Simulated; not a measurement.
## HfS2/HfS2 (1T bilayer): the gap up the ladder of methods

Wanted: a ladder of band gaps for HfS2/HfS2 (1T bilayer), cheapest first.

Method: density functionals, hybrids and G0W0, plane waves, PAW.

Most raw output is cut from this account.

## 1. The structure

The cell holds 6 atoms: 2 Hf and 4 S. Its edges and angles: a = 3.570 Å, b = 3.570 Å, c = 40.500 Å, α = 90.0°, β = 90.0°, γ = 120.0°. Regions: layer 1 (HfS2), 3 atoms (1 Hf and 2 S); layer 2 (HfS2), 3 atoms (1 Hf and 2 S). Vacuum lies along c.

The structure was relaxed with PBEsol-D3(BJ). At the settings of the band run the largest force is still 0.08 eV/Å. The runs that relaxed it are not among those shown. Spin-orbit coupling is left out unless a step names it. The Coulomb interaction is cut off across the vacuum.

## 2. PBEsol on the 6×6×1 mesh

Levels along a band path, at the cheap level, show where the edges lie and whether the meshes to come will hold them.

This step: DFT, PBEsol, plane waves, PAW; PAW set soft_1.

Input file input.yaml:

```yaml
crystal:
  lattice:
    - [3.5703808784, 0.0, 0.0]
    - [-1.7851904392, 3.0920405419, 0.0]
    - [0.0, 0.0, 40.5]
  atoms:
    - { symbol: Hf, position: [0.0, 0.0, 0.4290814333] }
    - { symbol: S, position: [0.3333333333, 0.6666666667, 0.4648810298] }
    - { symbol: S, position: [0.6666666667, 0.3333333333, 0.393216192] }
    - { symbol: Hf, position: [0.3333333333, 0.6666666667, 0.5709185667] }
    - { symbol: S, position: [0.6666666667, 0.3333333333, 0.606783808] }
    - { symbol: S, position: [0.0, 0.0, 0.5351189702] }
  periodic: [true, true, false]
kpoints:
  mp_grid: { grid: [6, 6, 1] }
  band_path:
    path:
      - [0, 0, 0]
      - [0.5, 0, 0]
      - [0.3333333333333, 0.3333333333333, 0]
      - [0, 0, 0]
    npoints: 10
hamiltonian:
  xc: pbesol
  pseudopotentials: { kind: paw, paw: { folder: soft_1 }, xc_functional: pbe }
scf:
  occupations: { method: fermi_dirac, width: 0.02 }
  n_extra_bands: 6
output:
  eigenvalues: true
  forces: true
  stress: true
  write_density: true
  write_potential: true
  elf: true
  volumetric_format: npy
```

The run is started by

```
$ dft run input.yaml --threads 8 --pin off --max-ram 17510MiB --backend cpu --events-out ev --progress --plain --runs-dir out
```

The job ended after 4.9 s (8 threads of Arm Neoverse V1, shared host; peak memory 1.2 GiB).

This step gave:

```
filled bands                    : 38
gap                             : 0.7954 eV
valence top at                  : Γ
conduction bottom at            : M
least direct gap                : 1.845 eV
cell height                     : 40.5 Å
thickness between outer atoms   : 8.649 Å
ionisation potential (top face) : 6.201 eV
electron affinity (top face)    : 5.406 eV
```

The gap is indirect, with the least direct gap 1.05 eV higher.

## 3. PBEsol+SOC on the 6×6×1 mesh

Spin-orbit coupling can split or shift the edges; a non-collinear run measures by how much.

This step: DFT, PBEsol with spin-orbit coupling, plane waves, PAW; PAW set soft_1.

input.yaml, as its differences from that of step 2:

```diff
@@ -16,14 +16,13 @@
   band_path:
-    path:
-      - [0, 0, 0]
-      - [0.5, 0, 0]
-      - [0.3333333333333, 0.3333333333333, 0]
-      - [0, 0, 0]
-    npoints: 10
+    path: [[0.0, 0.0, 0.0], [0.5, 0.0, 0.0], [0.3333333333, 0.3333333333, 0.0]]
+    npoints: 1
 hamiltonian:
   xc: pbesol
-  pseudopotentials: { kind: paw, paw: { folder: soft_1 }, xc_functional: pbe }
+  pseudopotentials: { kind: paw_fr, paw: { folder: soft_1 }, xc_functional: pbe }
 scf:
   occupations: { method: fermi_dirac, width: 0.02 }
-  n_extra_bands: 6
+  n_extra_bands: 12
+magnetization:
+  noncollinear: true
+  spin_orbit: true
 output:
@@ -32,5 +31 @@
   stress: true
-  write_density: true
-  write_potential: true
-  elf: true
-  volumetric_format: npy
```

Run time: 21 s. Hardware: 8 threads; peak memory 3.2 GiB.

Numbers from this step:

* gap: 0.7331 eV
* valence top at: Γ
* conduction bottom at: M
* least direct gap: 1.801 eV
* cell height: 40.5 Å
* thickness between outer atoms: 8.649 Å
* ionisation potential (top face): 6.132 eV
* electron affinity (top face): 5.399 eV

The gap stands −0.06 eV against PBEsol.

## 4. HSE06 on the 6×6×1 mesh

HSE06 mixes in a quarter of exact exchange at short range. Exchange couples all pairs of k points, which makes a full band path dear, so levels are read on the mesh and at chosen points.

This step: DFT, HSE06, plane waves, PAW; PAW set soft_1.

input.yaml, the sections that differ from step 3:

```yaml
hamiltonian:
  xc: hse06
  pseudopotentials: { kind: paw, paw: { folder: soft_1 } }
scf:
  occupations: { method: fixed }
  n_extra_bands: 6
output:
  eigenvalues: true
# crystal, kpoints: as in step 3
# magnetization: removed
```

The job ended after 72 s (8 threads; peak memory 7.1 GiB; 8.5 min of CPU time).

Numbers from this step:

| Property | Result |
| --- | --- |
| gap | 1.688 eV |
| valence top at | Γ |
| conduction bottom at | M |
| least direct gap | 2.876 eV |
| ionisation potential (top face) | 6.849 eV |
| electron affinity (top face) | 5.161 eV |

The gap stands +0.89 eV against PBEsol.

## 5. G0W0@PBEsol, 6×6×1 mesh, 659 empty bands, screening to 75 eV, PAW set soft_1 files

G0W0 replaces the xc potential by the self-energy, built once from these orbitals. Only a window of levels is corrected, while the sums run over the empty bands that the input names. This step takes PAW set soft_1 files.

This step: G0W0 on PBEsol, plane waves, PAW; PAW set soft_1.

input.yaml, as its differences from that of step 4:

```diff
@@ -15,12 +15,13 @@
   mp_grid: { grid: [6, 6, 1] }
-  band_path:
-    path: [[0.0, 0.0, 0.0], [0.5, 0.0, 0.0], [0.3333333333, 0.3333333333, 0.0]]
-    npoints: 1
 hamiltonian:
-  xc: hse06
-  pseudopotentials: { kind: paw, paw: { folder: soft_1 } }
+  xc: pbesol
+  pseudopotentials: { kind: paw, paw: { folder: soft_1 }, xc_functional: pbe }
 scf:
   occupations: { method: fixed }
-  n_extra_bands: 6
-output:
-  eigenvalues: true
+  convergence: { dr2_threshold: 1.0e-10 }
+gw:
+  n_empty_bands: 659
+  ecut_chi: 75.0
+  qp_bands: [v2, c2]
+  qp_kpoints: band_edges
+  screening: { model: contour_deformation }
```

Run time: 5.2 min. Hardware: 8 threads; peak memory 8.7 GiB; 39 min of CPU time.

Numbers from this step:

| Item | Value |
| --- | --- |
| bands summed | 697 |
| plane waves in the screening matrix | 711 |
| G0W0 gap on the mesh | 1.781 eV |
| k of the valence top | 0, 0, 0 |
| k of the conduction bottom | 0, -0.5, 0 |
| starting gap on the mesh | 0.7954 eV |
| least direct G0W0 gap on the computed points | 2.911 eV |

The gap on the mesh goes from 0.80 eV to 1.78 eV, a correction of +0.99 eV. Between the two edge states, bare exchange in place of the xc potential would open the gap by 6.40 eV, and correlation takes back 5.41 eV.

## 6. All levels together

Times are wall times on 8 threads of Arm Neoverse V1, shared host, good to a factor of about two. G0W0 rows are gaps on the mesh, lowered by the amount that the mesh misses the start's edges, a rough step that assumes the same correction there, and left as they are where G0W0 moved an edge. Each GW time includes its own self-consistent start, and the row with a band path holds that path's cost.

```
      level   mesh  empty bands, cutoff  gap (eV)  least direct gap (eV)     time
     PBEsol  6×6×1                    -      0.80                   1.85    4.9 s
 PBEsol+SOC  6×6×1                    -      0.73                   1.80     21 s
      HSE06  6×6×1                    -      1.69                   2.88     72 s
G0W0@PBEsol  6×6×1           659, 75 eV      1.78                      -  5.2 min
```

## 7. Results

```
PBEsol           : 0.80 eV
PBEsol+SOC       : 0.73 eV
HSE06            : 1.69 eV
G0W0@PBEsol      : 1.78 eV (697 bands)
how G0W0 is read : gap on the mesh, lowered by the amount that the mesh misses the start's edges, a rough step that assumes the same correction there
known limits     : not at the basis limit; coarse mesh for a sheet; no spin-orbit coupling
```

What this shows: The lowest rung within 0.25 eV of G0W0@PBEsol is HSE06 (1.69 eV). Of the functionals, HSE06 lies nearest G0W0@PBEsol (−0.09 eV), at 0.23 times its time. Spin-orbit coupling changes the PBEsol gap by −0.06 eV; only rows marked SOC hold it. Bands and cutoff are finite, so the gap is not at the basis limit. The miss can reach some tenths of an eV and take either sign; the mesh is an error of its own. The mesh in the plane is coarse for a sheet; gap and any exciton binding can still move on denser ones.

[Paths, hosts, dates, memory and timing lines, banners, echoed tables and standing remarks are left out of the program output.]

[Logs are printed without paths, hosts, clocks, repeated set-up lines and the standing remarks that a program may print on its own settings, such as how far it seeks lower states.]

[Runs of the session that timed out or met a known fault of the program may be left out.]

[Cells called generated may have been cut or substituted from an entry of the Crystallography Open Database or the Materials Project.]

[Hosts, paths, dates, database ids (printed as entryN), source tags and the programs' standing remarks are cut or masked in the printed files.]
